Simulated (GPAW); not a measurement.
# wurtzite (AlN)₁₋ₓ(InN)ₓ at x = 0: the N K absorption edge, part 2 of 3

What does the N K edge look like in wurtzite (AlN)₁₋ₓ(InN)ₓ at x = 0?

GPAW 26.7.0; X-ray absorption from dipole matrix elements to empty bands, plane-wave PAW PBE.

So far. Step 3 (Ground state of the crystal): The mesh shows a gap of 4.11 eV. The excited electron is kept all the same, so that all members of the series, with or without a gap, are treated alike.

## 5. Spectrum with XCH, N atom 2

The holes are 5.0 Å apart. In GPAW the data set carries the hole's charge, so charge=0 means a charged cell and charge=-1 a neutral one. The excited electron is kept in the cell, where it fills the lowest empty states and screens the hole. After the field has converged, empty bands are computed with the density fixed and the dipole matrix elements are summed.

The absorber has 3 Al at 1.89 Å and 1 Al at 1.90 Å (tetrahedral).

File xas.py:

```python
import numpy as np
from ase import Atoms
from ase.parallel import parprint, paropen
from gpaw import GPAW, PW, FermiDirac, Mixer, MixerDif, setup_paths
from gpaw.test import gen
setup_paths.insert(0, '.')
gen('N', name='fch1s', xcname='PBE', corehole=(1, 0, 1), write_xml=True)
from gpaw.mpi import world
world.barrier()

atoms = Atoms('AlNAlNAlNAlNAlNAlNAlNAlN',
    cell=[[6.224, 0, 0],
     [0, 5.390142, 0],
     [0, 0, 4.982]],
    scaled_positions=[[0, 0.9999669, 0.0009737],
     [0, 0.3331664, 0.1188775],
     [0, 0.3333383, 0.5009372],
     [0, 0.0000292, 0.6189926],
     [0.2499996, 0.4999702, 0.0009706],
     [0.2500186, 0.833165, 0.1188783],
     [0.2499996, 0.8333349, 0.500934],
     [0.2500187, 0.5000305, 0.6189935],
     [0.5, 0.9999765, 0.0009677],
     [0.5, 0.3331636, 0.1188783],
     [0.5, 0.3333287, 0.5009312],
     [0.5, 0.0000323, 0.6189929],
     [0.7500004, 0.4999702, 0.0009706],
     [0.7499814, 0.833165, 0.1188783],
     [0.7500004, 0.8333349, 0.500934],
     [0.7499813, 0.5000305, 0.6189935]],
    pbc=True)
atoms.calc = calc = GPAW(legacy_gpaw=True, mode=PW(500, force_complex_dtype=True), xc='PBE', setups={1: 'fch1s'},
    kpts={'size': (3, 3, 3), 'gamma': True}, occupations=FermiDirac(0.04),
    charge=-1, mixer=Mixer(0.1, 5, 50), maxiter=150,
    convergence={'density': 0.0001, 'eigenstates': 1e-6}, txt='scf.txt')
energy = atoms.get_potential_energy() + calc.get_reference_energy()
ef = calc.get_fermi_level()
out = dict(energy=energy, fermi=ef, forces=atoms.get_forces().tolist())
parprint(f'all-electron energy {energy:.4f} eV, Fermi level {ef:.4f} eV')
ev = np.array([[calc.get_eigenvalues(k, s) for k in range(len(calc.get_ibz_k_points()))] for s in range(calc.get_number_of_spins())])
out['homo'], out['lumo'], out['counts'] = ev[ev < ef].max(), ev[ev > ef].min(), sorted(set((ev < ef).sum((0, 2)).tolist()))
out['filled'] = (ev[:, 0] < ef).sum(1).tolist()

from ase.units import Ha
from gpaw.xas import dipole_matrix_elements
nb = int(calc.get_number_of_electrons() / 2) + 87
top, nb = nb, nb + 8 + nb // 12
nscf = calc.fixed_density(kpts={'size': (4, 4, 4), 'gamma': True}, nbands=nb,
    convergence={'bands': top, 'eigenstates': 5e-3}, maxiter=60, txt='nscf.txt')
cell = atoms.cell.array
ops = [cell.T @ U.T @ np.linalg.inv(cell.T) for U in nscf.wfs.kd.symmetry.op_scc]
filled = [32]  # bands filled in the ground state, by spin
E = np.arange(-6, 30, 0.1)
fwhm = np.interp(E, [4, 25], [0.9, 3.5])
Y, X, zero, highest = 0, 0, 1e9, 1e9
for spin in range(nscf.get_number_of_spins()):
    wfs = nscf.wfs
    mine = wfs.bd.get_slice()  # this rank's bands
    A = dipole_matrix_elements(wfs.setups[1])
    eps = np.zeros((wfs.kd.nibzkpts, nb))
    d = np.zeros((3, A.shape[1], wfs.kd.nibzkpts, nb), complex)
    for kpt in wfs.kpt_u:
        if kpt.s == spin and 1 in kpt.P_ani:
            eps[kpt.k, mine] = kpt.eps_n * Ha
            d[:, :, kpt.k, mine] = (kpt.weight * wfs.nspins / 2) ** 0.5 * np.inner(A, kpt.P_ani[1])
    world.sum(eps)
    world.sum(d)
    T = np.einsum('amkn,bmkn->abkn', d, d.conj()).real
    T = sum(np.einsum('ai,ijkn,bj->abkn', R, T, R) for R in ops) / len(ops)
    empty = np.ones_like(eps, bool) & (np.arange(nb) >= filled[spin])
    zero, highest = min(zero, eps[empty].min()), min(highest, eps[:, top - 1].min())
    lines = [(eps, T, empty)] if spin == 0 else lines + [(eps, T, empty)]
for eps, T, empty in lines:
    f = np.einsum('aakn->akn', T).reshape(3, -1)
    x = eps.ravel() - zero
    w = np.interp(x, E, fwhm) / 2.35482
    g = np.exp(-0.5 * ((E[:, None] - x) / w) ** 2) / (w * (2 * np.pi) ** 0.5)
    Y = Y + (f * empty.ravel()) @ g.T
    X = X + (f * ~empty.ravel()) @ g.T
out.update(E=E.round(2).tolist(), xas=Y.tolist(), xes=X.tolist(), zero=zero, valid=highest - zero, nk=len(eps), nb=nb)
for i in range(0, len(E), 10):
    parprint(f'{E[i]:7.2f}', *(f'{v:10.3e}' for v in Y[:, i]))
import json
with paropen('out.json', 'w') as f:
    json.dump(out, f)
```

Started as:

```
$ OMP_NUM_THREADS=1 mpirun -n 4 gpaw python xas.py
```

Numbers of over 12 decimals in the logs are rounded to 6 here.

Log:

```text
Input parameters:
  charge: -1
  convergence: {density: 0.0001,
                eigenstates: 1e-06}
  kpts: {gamma: True,
         size: (3, 3, 3)}
  maxiter: 150
  mixer: {backend: pulay,
          beta: 0.1,
          method: separate,
          nmaxold: 5,
          weight: 50}
  mode: {ecut: 500.0,
         force_complex_dtype: True,
         name: pw}
  occupations: {fixmagmom: False,
                name: fermi-dirac,
                width: 0.04}
  setups: {1: fch1s}
  xc: PBE

Initialize ...

[... PAW data sets ...]

Reference energy: -64260.899534  # eV

Spin-paired calculation

[... convergence settings ...]
Symmetries present (total): 2
  [... symmetry matrices ...]

27 k-points: 3 x 3 x 3 Monkhorst-Pack grid
10 k-points in the irreducible part of the Brillouin zone
       k-points in crystal coordinates                weights
   0:     0.00000000    0.00000000    0.00000000          1/27
   1:     0.00000000    0.00000000    0.33333333          2/27
   2:     0.00000000    0.33333333   -0.33333333          2/27
   3:     0.00000000    0.33333333    0.00000000          2/27
   4:     0.00000000    0.33333333    0.33333333          2/27
   5:     0.33333333    0.00000000    0.00000000          2/27
   6:     0.33333333    0.00000000    0.33333333          4/27
   7:     0.33333333    0.33333333   -0.33333333          4/27
   8:     0.33333333    0.33333333    0.00000000          4/27
   9:     0.33333333    0.33333333    0.33333333          4/27

Wave functions: Plane wave expansion
  Cutoff energy: 500.000 eV
  Number of coefficients (min, max): 4214, 4279
  Pulay-stress correction: 0.000000 eV/Ang^3 (de/decut=0.000000)
  Using FFTW library
  Wavefunction extrapolation:
    Improved wavefunction reuse through dual PAW basis

Occupation numbers: Fermi-Dirac:
  width: 0.0400  # eV

Eigensolver
   Davidson(niter=2)

Densities:
  Coarse grid: 35*28*27 grid
  Fine grid: 70*56*54 grid
  Total Charge: 0.000000

Density mixing:
  Method: separate
  Backend: pulay
  Linear mixing parameter: 0.1
  old densities: 5
  Width of damping distribution: 1.1
  Damping of long wavelength oscillations: 50

[... Hamiltonian set-up ...]
Number of atoms: 16
Number of atomic orbitals: 64
Number of bands in calculation: 43
Number of valence electrons: 65
Bands to converge: occupied

... initialized

Initializing position-dependent things.

Density initialized from atomic densities
Creating initial wave functions:
  43 bands from LCAO basis set

Positions:
   0 Al     0.000000    5.389964    0.004851    ( 0.0000,  0.0000,  0.0000)
   1 N      0.000000    1.795814    0.592248    ( 0.0000,  0.0000,  0.0000)
   2 Al     0.000000    1.796741    2.495669    ( 0.0000,  0.0000,  0.0000)
   3 N      0.000000    0.000157    3.083821    ( 0.0000,  0.0000,  0.0000)
   4 Al     1.555998    2.694910    0.004836    ( 0.0000,  0.0000,  0.0000)
   5 N      1.556116    4.490878    0.592252    ( 0.0000,  0.0000,  0.0000)
   6 Al     1.555998    4.491793    2.495653    ( 0.0000,  0.0000,  0.0000)
[...]
13 N      4.667884    4.490878    0.592252    ( 0.0000,  0.0000,  0.0000)
  14 Al     4.668002    4.491793    2.495653    ( 0.0000,  0.0000,  0.0000)
  15 N      4.667884    2.695235    3.083826    ( 0.0000,  0.0000,  0.0000)

Unit cell:
           periodic     x           y           z      points  spacing
  1. axis:    yes    6.224000    0.000000    0.000000    35     0.1778
  2. axis:    yes    0.000000    5.390142    0.000000    28     0.1925
  3. axis:    yes    0.000000    0.000000    4.982000    27     0.1845

  Lengths:   6.224000   5.390142   4.982000
  Angles:   90.000000  90.000000  90.000000

Effective grid spacing dv^(1/3) = 0.1849

iter:   1  -143.748807
iter:   2  -136.074769   -1.11  -0.61
iter:   3  -127.024953   -0.48  -0.70
iter:   4  -127.051544   -2.14  -1.08
iter:   5  -127.167716   -2.21  -1.18
iter:   6  -127.155329   -1.88  -1.78
iter:   7  -127.072365   -2.47  -1.82
iter:   8  -127.072511   -3.63  -2.41
iter:   9  -127.072011c  -3.43  -2.57
iter:  10  -127.069992c  -4.12  -2.54
iter:  11  -127.070062c  -4.79  -3.13
iter:  12  -127.069940c  -5.11  -3.22
iter:  13  -127.069935c  -6.60c -3.41
iter:  14  -127.069926c  -6.22c -3.50
iter:  15  -127.069927c  -6.85c -4.01c

Converged after 15 iterations.

Dipole moment: (-0.000000, 4.270505, -7.121134) |e|*Ang

Energy contributions relative to reference atoms: (reference = -64260.899534)

Kinetic:       +127.757176
Potential:     -107.826743
External:        +0.000000
XC:            -146.384391
Entropy (-ST):   -0.011602
Local:           -0.610168
SIC:             +0.000000
--------------------------
Free energy:   -127.075728
Extrapolated:  -127.069927

Showing only first 2 kpts
 Kpt  Band  Eigenvalues  Occupancy
  0    30      5.97547    2.00000
  0    31      6.07284    2.00000
  0    32      9.84041    2.00000
  0    33     11.75879    0.00000

  1    30      5.82893    2.00000
  1    31      5.85530    2.00000
  1    32     10.82699    1.99989
[...]
Fermi level: 11.21793

No gap
No difference between direct/indirect transitions

Forces in eV/Ang:
  0 Al    0.00000   -1.18603   -0.50580
  1 N     0.00000   -0.08507    0.37270
  2 Al    0.00000    0.08378    1.11573
  3 N     0.00000    0.39399   -0.08778
  4 Al    1.04039    0.59723   -0.50880
  5 N    -0.35827    0.06067    0.08550
  6 Al    0.23219    0.03181    0.00806
[...]
13 N     0.35827    0.06067    0.08550
 14 Al   -0.23219    0.03181    0.00806
 15 N     0.34199   -0.17735   -0.01055
Scalar-relativistic atomic PBE calculation for N (Nitrogen, Z=7)
Core hole in 1s state (1s occupation: 1.0)
300 radial gridpoints.
|------------------------------------------------|
|------------------------------------------------|
[... the atom generator's iteration count ...]

Energy contributions:
-------------------------
Kinetic:      +38.893141
XC:            -4.740592
Potential:    -73.160590
-------------------------
Total:        -39.008042

state      eigenvalue         ekin         rmax
-----------------------------------------------
1s^1.0 :   -16.784323    23.680985        0.144
2s^2.0 :    -1.344151     3.188451        0.910
2p^3.0 :    -0.921356     2.945085        0.787
-----------------------------------------------
(units: Bohr and Hartree)

Generating PAW setup
Kinetic energy of the core from tauc = 23.696066
Cutoffs:
rc(s)=1.140
rc(p)=1.000
rc(d)=1.090
rc(vbar)=1.120
rc(comp)=1.090
rc(nct)=1.140

Kinetic energy of the core states: 23.680985
Charge: 1.0
Core electrons: 1.0
Valence electrons: 5.0
Pseudo-core charge: 0.003697
Shape function alpha=8.417
Pseudo-electron charge 4.916039
state    eigenvalue         norm
--------------------------------
2s(2) :    -1.344151     1.101188
*s    :    -0.344151
2p(3) :    -0.921356     0.903322
*p    :     0.078644
*d    :     0.000000
--------------------------------

Diagonalizing with gridspacing h=0.050

state   all-electron     PAW
-------------------------------
2s:      -1.344151    -1.345632
2p:      -0.921356    -0.925433
*d:                   -0.065555
*f:                   -0.013847
-------------------------------
all-electron energy -64387.9695 eV, Fermi level 11.2179 eV
[...]
27.00  9.135e-05  9.271e-05  9.374e-05
  28.00  9.928e-05  9.686e-05  9.174e-05
  29.00  9.406e-05  8.945e-05  8.039e-05
```

Wall time 77 s (4 MPI ranks of Intel Xeon Platinum 8223CL at 3.00GHz (Skylake/Cascade Lake), shared host); peak memory 0.38 GiB; 5.1 min of CPU time.

The N K spectrum, N atom 2, excited-electron core hole (neutral cell) (energy from the bottom of the conduction band, which holds the excited electron; intensity scaled to a mean of 1 over the first 20 eV; polarised curves are means over the symmetry-equivalent atoms):

```csv
E (eV),isotropic,ε ⊥ c,ε ∥ c
-2.0,0.00,0.00,0.00
-1.0,0.00,0.00,0.00
0.0,0.00,0.01,0.00
1.0,0.21,0.20,0.22
2.0,1.64,1.59,1.73
3.0,1.63,1.54,1.81
4.0,1.40,1.56,1.07
5.0,2.27,2.49,1.84
6.0,1.60,1.57,1.66
7.0,1.99,1.74,2.48
8.0,1.60,1.47,1.86
9.0,0.78,0.89,0.57
10.0,0.59,0.72,0.31
11.0,0.69,0.76,0.55
12.0,0.60,0.56,0.69
13.0,0.41,0.36,0.51
14.0,0.41,0.39,0.46
15.0,0.49,0.49,0.49
16.0,0.52,0.50,0.55
17.0,0.65,0.61,0.74
18.0,0.88,0.86,0.92
19.0,1.05,1.09,0.98
20.0,1.14,1.20,1.00
21.0,1.18,1.26,1.03
22.0,1.14,1.18,1.05
23.0,0.99,0.97,1.03
24.0,0.81,0.74,0.94
```

Main maxima below 23 eV (height): 2.4 eV (1.92), 5.0 eV (2.27), 7.3 eV (2.10), 11.2 eV (0.69) and 21.1 eV (1.18). A K edge sees empty p states on the absorber.

The total-energy difference is 407.25 eV. One term is added: -7.82 eV, since the hole is spin-paired here and a spin-polarised one costs that much less in the free atom (computed apart). The photon energy is then 399.43 eV. The functional leaves an error of a few eV in such absolute values.

## 6. Reference energy of the cell

The absorbing element, whose data set is made anew, changes for the next run, so it gets a reference energy of its own.

File scf.py:

```python
import numpy as np
from ase import Atoms
from ase.parallel import parprint, paropen
from gpaw import GPAW, PW, FermiDirac, Mixer, MixerDif, setup_paths
from gpaw.test import gen
setup_paths.insert(0, '.')
gen('Al', name='nch1s', xcname='PBE', corehole=(1, 0, 0), write_xml=True)
from gpaw.mpi import world
world.barrier()

atoms = Atoms('AlNAlNAlNAlNAlNAlNAlNAlN',
    cell=[[6.224, 0, 0],
     [0, 5.390142, 0],
     [0, 0, 4.982]],
    scaled_positions=[[0, 0.9999669, 0.0009737],
     [0, 0.3331664, 0.1188775],
     [0, 0.3333383, 0.5009372],
     [0, 0.0000292, 0.6189926],
     [0.2499996, 0.4999702, 0.0009706],
     [0.2500186, 0.833165, 0.1188783],
     [0.2499996, 0.8333349, 0.500934],
     [0.2500187, 0.5000305, 0.6189935],
     [0.5, 0.9999765, 0.0009677],
     [0.5, 0.3331636, 0.1188783],
     [0.5, 0.3333287, 0.5009312],
     [0.5, 0.0000323, 0.6189929],
     [0.7500004, 0.4999702, 0.0009706],
     [0.7499814, 0.833165, 0.1188783],
     [0.7500004, 0.8333349, 0.500934],
     [0.7499813, 0.5000305, 0.6189935]],
    pbc=True)
atoms.calc = calc = GPAW(legacy_gpaw=True, mode=PW(500, force_complex_dtype=True), xc='PBE', setups={0: 'nch1s'},
    kpts={'size': (3, 3, 3), 'gamma': True}, occupations=FermiDirac(0.02),
    charge=0, mixer=Mixer(0.1, 5, 50), maxiter=150,
    convergence={'density': 0.0001, 'eigenstates': 1e-6}, txt='scf.txt')
energy = atoms.get_potential_energy() + calc.get_reference_energy()
ef = calc.get_fermi_level()
out = dict(energy=energy, fermi=ef, forces=atoms.get_forces().tolist())
parprint(f'all-electron energy {energy:.4f} eV, Fermi level {ef:.4f} eV')
ev = np.array([[calc.get_eigenvalues(k, s) for k in range(len(calc.get_ibz_k_points()))] for s in range(calc.get_number_of_spins())])
out['homo'], out['lumo'], out['counts'] = ev[ev < ef].max(), ev[ev > ef].min(), sorted(set((ev < ef).sum((0, 2)).tolist()))
out['filled'] = (ev[:, 0] < ef).sum(1).tolist()
import json
with paropen('out.json', 'w') as f:
    json.dump(out, f)
```

Started as:

```
$ OMP_NUM_THREADS=1 mpirun -n 4 gpaw python scf.py
```

Log:

```text
Input parameters:
  convergence: {density: 0.0001,
                eigenstates: 1e-06}
  kpts: {gamma: True,
         size: (3, 3, 3)}
  maxiter: 150
  mixer: {backend: pulay,
          beta: 0.1,
          method: separate,
          nmaxold: 5,
          weight: 50}
  mode: {ecut: 500.0,
         force_complex_dtype: True,
         name: pw}
  occupations: {fixmagmom: False,
                name: fermi-dirac,
[...]
--------------------------------
3s(2) :    -0.284901     1.047805
*s    :     0.715099
3p(1) :    -0.099662     0.998886
*p    :     0.900338
*d    :     0.000000
--------------------------------

Diagonalizing with gridspacing h=0.050

state   all-electron     PAW
-------------------------------
3s:      -0.284901    -0.284982
3p:      -0.099662    -0.099717
*d:                    0.026616
*f:                    0.063447
-------------------------------
all-electron energy -64795.2219 eV, Fermi level 7.0111 eV
[key lines of the parts left out:]
Converged after 13 iterations.
Dipole moment: (-0.000000, 4.390632, -6.847451) |e|*Ang
Free energy:   -114.063580
Fermi level: 7.01108
```

Elapsed: 17 s, on 4 MPI ranks; peak memory 0.24 GiB; 68 s of CPU time.

Reference energy: -64795.222 eV with the cores included.

(Part 2 of 3 ends here.)

[Banner, clock and machine lines of the logs are left out without a mark of their own.]

[Logs are printed without paths, hosts, clocks, repeated set-up lines and the standing remarks that a program may print on its own settings, such as how far it seeks lower states.]

[Hosts, paths, dates, database ids (printed as entryN), source tags and the programs' standing remarks are cut or masked in the printed files.]

[Lists of maxima count a maximum above −3 eV only where it reaches 4 % of the highest in the window and stands out from its surroundings by 2 % of it (1.5 % where it reaches 55 %); shoulders and weaker maxima are passed over, and of the rest the first, up to two pre-edge ones and the few strongest are named.]
